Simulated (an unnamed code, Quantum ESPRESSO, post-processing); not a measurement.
# Gate doping of F-SiSi-F chair, 1 layer, part 4 of 6

Aim: where the induced charge goes and how the bands change when F-SiSi-F chair, 1 layer is doped by a gate.

Quantum ESPRESSO 7.5; plane-wave DFT, PBE, GBRV ultrasoft pseudopotentials; geometry by the unnamed code with PAW datasets.

So far. Step 3 (Ground state: neutral sheet, no gate): The run needed 13 iterations to bring the estimated error under 1e-07 Ry. Step 6 (Band structure: neutral sheet, no gate): Along this path the valence top lies at Γ and the conduction bottom at Γ.

### 7. Ground state: charge 0.0232 e against a gate

gate = .true. adds a charged plate at zgate that balances tot_charge; a barrier (block_1 to block_2, block_height) keeps the electrons off it, and dipfield leaves the far side free of field. Negative tot_charge adds electrons. The total energies that the log prints beside a gate are not used here.

Input file g1.in:

```
&control
  prefix = 'g1'
  outdir = './out'
  pseudo_dir = './pseudo'
  calculation = 'scf'
  tprnfor = .true.
  tefield = .true.
  dipfield = .true.
  gate = .true.
/
&system
  ibrav = 0
  nat = 4
  ntyp = 2
  ecutwfc = 40
  ecutrho = 200
  occupations = 'smearing'
  smearing = 'fd'
  degauss = 0.004
  edir = 3
  emaxpos = 0.210222
  eopreg = 0.01
  eamp = 0.0
  zgate = 0.222222
  block = .true.
  block_1 = 0.145594
  block_2 = 0.298851
  block_height = 2.0
  tot_charge = 0.0232
  nbnd = 17
/
&electrons
  conv_thr = 1e-07
  mixing_beta = 0.4
  electron_maxstep = 120
  mixing_mode = 'local-TF'
  startingpot = 'file'
/
ATOMIC_SPECIES
  F   18.9984  f_pbe_v1.4.uspp.F.UPF
  Si  28.0850  si_pbe_v1.uspp.F.UPF
CELL_PARAMETERS angstrom
  3.96635356955569 0.00000000000000 0.00000000000000
  -1.98317678477785 3.43496295162632 -0.00000000000000
  0.00000000000000 -0.00000000000000 26.10000000000000
ATOMIC_POSITIONS crystal
  F   0.666666666667 0.333333333333 0.424219037566
  Si  0.666666666667 0.333333333333 0.486577139182
  Si  0.333333333333 0.666666666667 0.513422877535
  F   0.333333333333 0.666666666667 0.575780945716
K_POINTS automatic
  12 12 1 0 0 0
```

Command:

```sh
$ cp -r out/g0.save out/g1.save
$ OMP_NUM_THREADS=1 mpirun -n 4 pw.x -nk 4 -in g1.in > g1.out
```

The log of the run:

```text
[banner, memory and clock lines left out]
Program PWSCF v.7.5 starts
[citation notice left out]

[...]
Message from routine setup:
[...]
bravais-lattice index     =            0
     lattice parameter (alat)  =       7.4953  a.u.
     unit-cell volume          =    2399.6649 (a.u.)^3
     number of atoms/cell      =            4
     number of atomic types    =            2
     number of electrons       =        21.98
     number of Kohn-Sham states=           17
     kinetic-energy cutoff     =      40.0000  Ry
     charge density cutoff     =     200.0000  Ry
     scf convergence threshold =      1.0E-07
     mixing beta               =       0.4000
     number of iterations used =            8  local-TF  mixing
     Exchange-correlation= SLA  PW   PBE  PBE
                           (   1   4   3   4   0   0   0)

[...]
PseudoPot. # 1 for F  read from file:
     ./pseudo/f_pbe_v1.4.uspp.F.UPF
     Pseudo is Ultrasoft, Zval =  7.0
     Generated by new atomic code, or converted to UPF format
     Using radial grid of  799 points,  4 beta functions with:
                l(1) =   0
                l(2) =   0
                l(3) =   1
                l(4) =   1
     Q(r) pseudized with  8 coefficients,  rinner =    0.950   0.950   0.950

     PseudoPot. # 2 for Si read from file:
     ./pseudo/si_pbe_v1.uspp.F.UPF
     Pseudo is Ultrasoft + core correction, Zval =  4.0
     Generated by new atomic code, or converted to UPF format
     Using radial grid of  899 points,  6 beta functions with:
                l(1) =   0
                l(2) =   0
                l(3) =   1
                l(4) =   1
                l(5) =   2
                l(6) =   2
     Q(r) pseudized with  8 coefficients,  rinner =    0.900   0.900   0.900
                                                       0.900   0.900

     atomic species   valence    mass     pseudopotential
     F                 7.00    18.99840     F ( 1.00)
     Si                4.00    28.08500     Si( 1.00)

      6 Sym. Ops. (no inversion) found

                                    s                        frac. trans.

      isym =  1     identity

 cryst.   s( 1) = (     1          0          0      )
                  (     0          1          0      )
                  (     0          0          1      )

 cart.    s( 1) = (  1.0000000  0.0000000  0.0000000 )
                  (  0.0000000  1.0000000  0.0000000 )
                  (  0.0000000  0.0000000  1.0000000 )

      isym =  2     120 deg rotation - cryst. axis [0,0,1]

 cryst.   s( 2) = (     0          1          0      )
                  (    -1         -1          0      )
                  (     0          0          1      )

 cart.    s( 2) = ( -0.5000000 -0.8660254  0.0000000 )
                  (  0.8660254 -0.5000000  0.0000000 )
                  (  0.0000000  0.0000000  1.0000000 )

      isym =  3     120 deg rotation - cryst. axis [0,0,-1]

 cryst.   s( 3) = (    -1         -1          0      )
                  (     1          0          0      )
                  (     0          0          1      )

 cart.    s( 3) = ( -0.5000000  0.8660254  0.0000000 )
                  ( -0.8660254 -0.5000000  0.0000000 )
                  (  0.0000000  0.0000000  1.0000000 )

      isym =  4     inv. 180 deg rotation - cart. axis [1,0,0]

 cryst.   s( 4) = (    -1          0          0      )
                  (     1          1          0      )
                  (     0          0          1      )

 cart.    s( 4) = ( -1.0000000 -0.0000000  0.0000000 )
                  (  0.0000000  1.0000000  0.0000000 )
                  (  0.0000000  0.0000000  1.0000000 )

      isym =  5     inv. 180 deg rotation - cryst. axis [0,1,0]

 cryst.   s( 5) = (     1          1          0      )
                  (     0         -1          0      )
                  (     0          0          1      )

 cart.    s( 5) = (  0.5000000  0.8660254  0.0000000 )
                  (  0.8660254 -0.5000000  0.0000000 )
                  (  0.0000000  0.0000000  1.0000000 )

      isym =  6     inv. 180 deg rotation - cryst. axis [1,1,0]

 cryst.   s( 6) = (     0         -1          0      )
                  (    -1          0          0      )
                  (     0          0          1      )

 cart.    s( 6) = (  0.5000000 -0.8660254  0.0000000 )
                  ( -0.8660254 -0.5000000  0.0000000 )
                  (  0.0000000  0.0000000  1.0000000 )

[...]
number of k points=    19  Fermi-Dirac smearing, width (Ry)=  0.0040
[...]
Dense  grid:   114499 G-vectors     FFT dimensions: (  36,  36, 225)

     Smooth grid:    81739 G-vectors     FFT dimensions: (  32,  32, 200)

     Adding charged plate to compensate the charge of the system - add_gatefield
     see PRB 89, 245406 (2014), works only for 2D systems perpendicular to z
                                i.e. 3rd lattice vector is (0,0,c)

        prefactor of the potential in [Ha a.u.]:     0.002996
               position of the gate within cell:     0.22222
         ion-gate + gate-gate contribution to the total energy:     1.281375
                         gate-gate contribution:     0.000571

        Adding potential to prevent charge spilling into region of the gate
        Potential is linearly increased and decreased within the first/last eopreg of block_size
[...]
[...]
------------------
[...]
negative rho (up, down):  1.276E-03 0.000E+00

[...]
Dipole                0.2421 Ry au,          0.6154 Debye
[...]
total energy              =    -115.50995821 Ry
     estimated scf accuracy    <       0.00000194 Ry

     iteration #  8     ecut=    40.00 Ry     beta= 0.40
[...]
[...]
------------------
[...]
negative rho (up, down):  1.241E-03 0.000E+00

[...]
Dipole                0.2432 Ry au,          0.6181 Debye
[...]
total energy              =    -115.50995830 Ry
     estimated scf accuracy    <       0.00000068 Ry

     iteration #  9     ecut=    40.00 Ry     beta= 0.40
[...]
[...]
------------------
[...]
negative rho (up, down):  1.245E-03 0.000E+00

[...]
Dipole                0.2441 Ry au,          0.6205 Debye
[...]
total energy              =    -115.50995838 Ry
     estimated scf accuracy    <       0.00000028 Ry

     iteration # 10     ecut=    40.00 Ry     beta= 0.40
[...]
[...]
------------------
[...]
negative rho (up, down):  1.258E-03 0.000E+00

[...]
Dipole                0.2446 Ry au,          0.6218 Debye
[...]
total energy              =    -115.50995837 Ry
     estimated scf accuracy    <       0.00000010 Ry

     iteration # 11     ecut=    40.00 Ry     beta= 0.40
[...]
[...]
------------------
[...]
negative rho (up, down):  1.314E-03 0.000E+00

[...]
Dipole                0.2460 Ry au,          0.6251 Debye
[...]
End of self-consistent calculation

          k = 0.0000 0.0000 0.0000 ( 10257 PWs)   bands (ev):

   -29.1502 -28.9931 -14.9187 -11.8278 -10.3707  -9.8302  -9.8302  -9.6083
    -9.6083  -4.7353  -4.7353  -4.0211  -1.0521  -1.0212  -1.0212   0.9717
     1.5220

     occupation numbers
     1.0000   1.0000   1.0000   1.0000   1.0000   1.0000   1.0000   1.0000
     1.0000   0.4865   0.4865   0.0000   0.0000   0.0000   0.0000   0.0000
     0.0000

          k = 0.0000 0.0962 0.0000 ( 10297 PWs)   bands (ev):

   -29.1489 -28.9920 -14.8576 -11.8340 -10.3887  -9.8696  -9.8432  -9.6124
    -9.6040  -5.3130  -4.8548  -3.7327  -1.1803  -0.7447  -0.6012   1.0732
     1.6149

     occupation numbers
     1.0000   1.0000   1.0000   1.0000   1.0000   1.0000   1.0000   1.0000
     1.0000   1.0000   0.8948   0.0000   0.0000   0.0000   0.0000   0.0000
     0.0000

[...]
the Fermi energy is    -4.7383 ev

!    total energy              =    -115.50995825 Ry
     estimated scf accuracy    <       0.00000004 Ry
     smearing contrib. (-TS)   =      -0.00019440 Ry
     internal energy E=F+TS    =    -115.50976385 Ry

     The total energy is F=E-TS. E is the sum of the following terms:
     one-electron contribution =    -702.10443260 Ry
     hartree contribution      =     355.36244970 Ry
     xc contribution           =     -27.31191033 Ry
     ewald contribution        =     257.26243795 Ry
     electric field correction =       0.00031678 Ry
     gate field correction     =       1.28137465 Ry

     convergence has been achieved in  11 iterations

     negative rho (up, down):  1.314E-03 0.000E+00

     Forces acting on atoms (cartesian axes, Ry/au):

     atom    1 type  1   force =     0.00000000    0.00000000    0.00166703
     atom    2 type  2   force =     0.00000000    0.00000000   -0.00331885
     atom    3 type  2   force =     0.00000000    0.00000000   -0.00347671
     atom    4 type  1   force =     0.00000000    0.00000000    0.00512853
     The non-local contrib.  to forces
     atom    1 type  1   force =     0.00000000    0.00000000    2.04541677
     atom    2 type  2   force =     0.00000000    0.00000000   -0.11880947
     atom    3 type  2   force =     0.00000000    0.00000000    0.12183984
     atom    4 type  1   force =     0.00000000    0.00000000   -1.99871094
     The ionic contribution  to forces
     atom    1 type  1   force =    -0.00000000    0.00000000  -23.39560765
     atom    2 type  2   force =    -0.00000000    0.00000000    1.38962828
     atom    3 type  2   force =     0.00000000   -0.00000000   -1.38963358
     atom    4 type  1   force =     0.00000000   -0.00000000   23.39561295
     The local contribution  to forces
     atom    1 type  1   force =    -0.00000000    0.00000000   21.39496522
     atom    2 type  2   force =    -0.00000000    0.00000000   -1.25455915
     atom    3 type  2   force =     0.00000000   -0.00000000    1.28696457
     atom    4 type  1   force =     0.00000000   -0.00000000  -21.36159632
     The core correction contribution to forces
     atom    1 type  1   force =     0.00000000    0.00000000    0.00000000
     atom    2 type  2   force =     0.00000000   -0.00000000    0.00207798
     atom    3 type  2   force =    -0.00000000    0.00000000   -0.00235172
     atom    4 type  1   force =     0.00000000    0.00000000    0.00000000
     The Hubbard contrib.    to forces
     atom    1 type  1   force =     0.00000000    0.00000000    0.00000000
     atom    2 type  2   force =     0.00000000    0.00000000    0.00000000
     atom    3 type  2   force =     0.00000000    0.00000000    0.00000000
     atom    4 type  1   force =     0.00000000    0.00000000    0.00000000
     The SCF correction term to forces
     atom    1 type  1   force =    -0.00000000    0.00000000   -0.00010783
     atom    2 type  2   force =     0.00000000    0.00000000   -0.00008832
     atom    3 type  2   force =    -0.00000000    0.00000000   -0.00001458
     atom    4 type  1   force =     0.00000000    0.00000000    0.00010765

     Gate contribution to forces:
     atom    1 type  1   force =     0.00000000   -0.00000000   -0.02499973
     atom    2 type  2   force =     0.00000000   -0.00000000   -0.01129626
     atom    3 type  2   force =     0.00000000   -0.00000000   -0.01000934
     atom    4 type  1   force =     0.00000000   -0.00000000   -0.01228507

     Total force =     0.007224     Total SCF correction =     0.000177

[...]
```

Numbers from this step:

| Item | Value |
| --- | --- |
| Fermi energy | -4.738 eV |

The run needed 11 iterations to bring the estimated error under 1e-07 Ry.

### 8. Valence density

Input file g1.rho.in:

```
&inputpp
  prefix = 'g1'
  outdir = './out'
  filplot = 'g1.rho.dat'
  plot_num = 0
/
```

Command:

```sh
$ OMP_NUM_THREADS=1 mpirun -n 4 pp.x -in g1.rho.in > g1.rho.out
```

Read from the output:

```
electrons by integration : 21.98 e
```

The density integrates to 21.977 electrons, as the 21.98 of the input ask.

### 9. Electrostatic potential

The potential should show the barrier, the kink at the plate, the step of the dipole correction and a flat far side.

Input file g1.pot.in:

```
&inputpp
  prefix = 'g1'
  outdir = './out'
  filplot = 'g1.pot.dat'
  plot_num = 11
/
```

Command:

```sh
$ OMP_NUM_THREADS=1 mpirun -n 4 pp.x -in g1.pot.in > g1.pot.out
```

The log of the run:

```text
[banner, memory and clock lines left out]
Program POST-PROC v.7.5 starts
[citation notice left out]

[...]
./out/g1.save/

[...]
negative rho (up, down):  1.314E-03 0.000E+00

     Adding external electric field

     Computed dipole along edir(3) :
        Dipole                0.2460 Ry au,          0.6251 Debye
        Dipole field          0.0013 Ry au,

        Potential amp.       -0.1258 Ry
        Total length         48.8286 bohr

     Calling punch_plot, plot_num =  11

     Adding external electric field

     Computed dipole along edir(3) :
        Dipole                0.2460 Ry au,          0.6251 Debye
        Dipole field          0.0013 Ry au,

        Potential amp.       -0.1258 Ry
        Total length         48.8286 bohr

     Writing data to file  g1.pot.dat
     Message from routine chdens:
     namelist plot not found or invalid, exiting
```

Electrostatic potential energy of an electron, with the sawtooth; zero at the Fermi level. Potential energy, planar mean against z:

```csv
z (Å),"potential energy, planar mean (eV)"
0.0,6.50
0.5,6.50
1.0,6.50
1.5,6.50
2.0,6.50
2.5,6.50
3.0,6.50
3.5,6.50
4.0,27.4
4.5,33.7
5.0,33.7
5.5,33.9
6.0,35.4
6.5,35.2
7.0,35.1
7.5,34.9
8.0,7.56
8.5,7.40
9.0,7.25
9.5,7.08
10.0,6.80
10.5,5.46
11.0,0.549
11.5,1.78
12.0,-0.592
12.5,-7.29
13.0,-10.8
13.5,-8.34
14.0,-1.95
14.5,1.95
15.0,-0.0106
15.5,4.37
16.0,6.28
16.5,6.48
17.0,6.50
17.5,6.50
18.0,6.50
18.5,6.50
19.0,6.50
19.5,6.50
20.0,6.50
20.5,6.50
21.0,6.50
21.5,6.50
22.0,6.50
22.5,6.50
23.0,6.50
23.5,6.50
24.0,6.50
24.5,6.50
25.0,6.50
25.5,6.50
```

### 10. Induced charge

The planar mean oscillates, so the rows of the table below give means over windows of 1 Å about each position, cut where the curve ends. Its maxima inside the range that stand out by 2 % of the span (Å: e/Å³): 11.0: -3.5e-4, 11.7: 1.6e-4, 13.8: 1.8e-4. Its minima: 10.6: -8.3e-4, 11.3: -5.1e-4, 12.6: -0.00117, 15.1: -5.7e-5.

Table of planar mean by z; means over each step:

```csv
z (Å),planar mean (e/Å³)
6,-4.5e-9
7,-1.4e-7
8,-1.8e-6
9,-3.1e-5
10,-4.0e-4
11,-4.9e-4
12,-2.7e-4
13,-6.4e-4
14,1.2e-4
15,7.4e-6
16,1.4e-6
17,1.5e-7
18,2.0e-8
```

Running integral, electrons below z against z:

```csv
z (Å),"running integral, electrons below z (e/Å²)"
7,-3.2e-8
8,-6.5e-7
9,-9.0e-6
10,-1.5e-4
11,-7.6e-4
12,-8.9e-4
13,-0.00174
14,-0.00175
15,-0.00170
16,-0.00170
17,-0.00170
18,-0.00170
19,-0.00170
20,-0.00170
21,-0.00170
22,-0.00170
23,-0.00170
24,-0.00170
25,-0.00170
```

### 11. SCF with pw.x: charge 0.0697 e against a gate

g2.in, as its differences from the input of step 7:

```diff
@@ -1,3 +1,3 @@
 &control
-  prefix = 'g1'
+  prefix = 'g2'
   outdir = './out'
@@ -28,3 +28,3 @@
   block_height = 2.0
-  tot_charge = 0.0232
+  tot_charge = 0.0697
   nbnd = 17
```

Command:

```sh
$ cp -r out/g1.save out/g2.save
$ OMP_NUM_THREADS=1 mpirun -n 4 pw.x -nk 4 -in g2.in > g2.out
```

The log of the run:

```text
[banner, memory and clock lines left out]
Program PWSCF v.7.5 starts
[...]
Message from routine setup:
[...]
number of electrons       =        21.93
     number of Kohn-Sham states=           17
     kinetic-energy cutoff     =      40.0000  Ry
     charge density cutoff     =     200.0000  Ry
[...]
number of k points=    19  Fermi-Dirac smearing, width (Ry)=  0.0040
[...]
Dense  grid:   114499 G-vectors     FFT dimensions: (  36,  36, 225)
[...]
The initial density is read from file :
[...]
negative rho (up, down):  1.311E-03 0.000E+00
[...]
Starting wfcs are   16 randomized atomic wfcs +    1 random wfcs
[...]
negative rho (up, down):  1.153E-03 0.000E+00
[...]
estimated scf accuracy    <       0.01037292 Ry
[...]
negative rho (up, down):  1.353E-03 0.000E+00
[...]
estimated scf accuracy    <       0.00592221 Ry
[...]
negative rho (up, down):  2.716E-03 0.000E+00
[...]
estimated scf accuracy    <       0.00185949 Ry
[...]
negative rho (up, down):  3.309E-03 0.000E+00
[...]
estimated scf accuracy    <       0.00041752 Ry
[...]
negative rho (up, down):  3.037E-03 0.000E+00
[...]
estimated scf accuracy    <       0.00006888 Ry
[...]
negative rho (up, down):  1.651E-03 0.000E+00
[...]
estimated scf accuracy    <       0.00003134 Ry
[...]
negative rho (up, down):  1.425E-03 0.000E+00
[...]
estimated scf accuracy    <       0.00001118 Ry
[...]
negative rho (up, down):  1.142E-03 0.000E+00
[...]
estimated scf accuracy    <       0.00000452 Ry
[...]
negative rho (up, down):  1.138E-03 0.000E+00
[...]
estimated scf accuracy    <       0.00000179 Ry
[...]
negative rho (up, down):  1.170E-03 0.000E+00
[...]
estimated scf accuracy    <       0.00000107 Ry
[...]
negative rho (up, down):  1.216E-03 0.000E+00
[...]
estimated scf accuracy    <       0.00000035 Ry
[...]
negative rho (up, down):  1.280E-03 0.000E+00
[...]
Total length         48.8286 bohr
[...]
estimated scf accuracy    <       0.00000017 Ry
[...]
negative rho (up, down):  1.323E-03 0.000E+00
[...]
Computed dipole along edir(3) :
[...]
Dipole                0.7405 Ry au,          1.8822 Debye
        Dipole field          0.0039 Ry au,
        Potential amp.       -0.3787 Ry
        Total length         48.8286 bohr
[...]
the Fermi energy is    -5.2563 ev
!    total energy              =    -113.29909719 Ry
     estimated scf accuracy    <       0.00000006 Ry
     smearing contrib. (-TS)   =      -0.00030232 Ry
     internal energy E=F+TS    =    -113.29879487 Ry
[...]
one-electron contribution =    -701.20723138 Ry
     hartree contribution      =     354.06082157 Ry
     xc contribution           =     -27.27422308 Ry
     ewald contribution        =     257.26243795 Ry
     electric field correction =       0.00287161 Ry
     gate field correction     =       3.85652846 Ry
     convergence has been achieved in  13 iterations
     negative rho (up, down):  1.323E-03 0.000E+00
[...]
Total force =     0.025204     Total SCF correction =     0.000498
[...]
```

Numbers from this step:

| Quantity | Value |
| --- | --- |
| Fermi energy | -5.256 eV |

[end of part 4 of 6]

[Logs are printed without paths, hosts, clocks, repeated set-up lines and the standing remarks that a program may print on its own settings, such as how far it seeks lower states.]

[Hosts, paths, dates, database ids (printed as entryN), source tags and the programs' standing remarks are cut or masked in the printed files.]

[Maps of the electrostatic potential energy from the unnamed code leave out the sawtooth potential of an applied field or a dipole correction, so their vacuum need not be flat; planar profiles and work functions include it.]
